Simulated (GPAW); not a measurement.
Records of electronic-structure calculations.

### STM contrast on a 8-layer slab of Ta(100)

The cell holds 8 atoms: 8 Ta. Cell: a = 3.310 Å, b = 3.310 Å, c = 25.585 Å, α = 90.0°, β = 90.0°, γ = 90.0°. Vacuum lies along c.

- method: GPAW, PAW setups; slab in vacuum (and 1 further level or step)
- program: GPAW 26.7.0
- settings of one run: mode pw, cutoff 400 eV, PBE, k mesh (10, 10), fermi-dirac smearing, smearing width 0.1 eV, nbands 160, dipole on, probe 4.8 Å, height 3.5 Å, STM (-2, -1, 1.5) V
- cost: 3 runs, 84 min in all on 1 thread of Arm Neoverse V1, shared host (the runs of this entry)
- notes: The images are of Tersoff-Hamann type: an s-wave tip, no tip-sample forces, heights closer than in a microscope. The in-plane lattice was kept as typed, which isn’t the functional’s own and leaves some strain; spin-orbit coupling and temperature are left out.
- work function, upper and lower face: 3.810 and 3.990 eV
- dipole along the normal: 0.0108 e Å
- corrugation at -2 V: 0.0286 Å
- corrugation at -1 V: 0.0634 Å
- corrugation at 1.5 V: 0.118 Å

The corrugation at constant current is largest at 1.5 V, where the tip height varies by 0.12 Å over the cell. Negative sample bias images filled states, positive bias empty ones. The two faces differ by 0.18 eV, the step that the slab's dipole makes (e p/(ε0 A) gives 0.18 eV), so the dipole layer is needed. The lowest atoms were held at bulk positions, which alone makes the faces unlike.

[Hosts, paths, dates, database ids (printed as entryN), source tags and the programs' standing remarks are cut or masked in the printed files.]
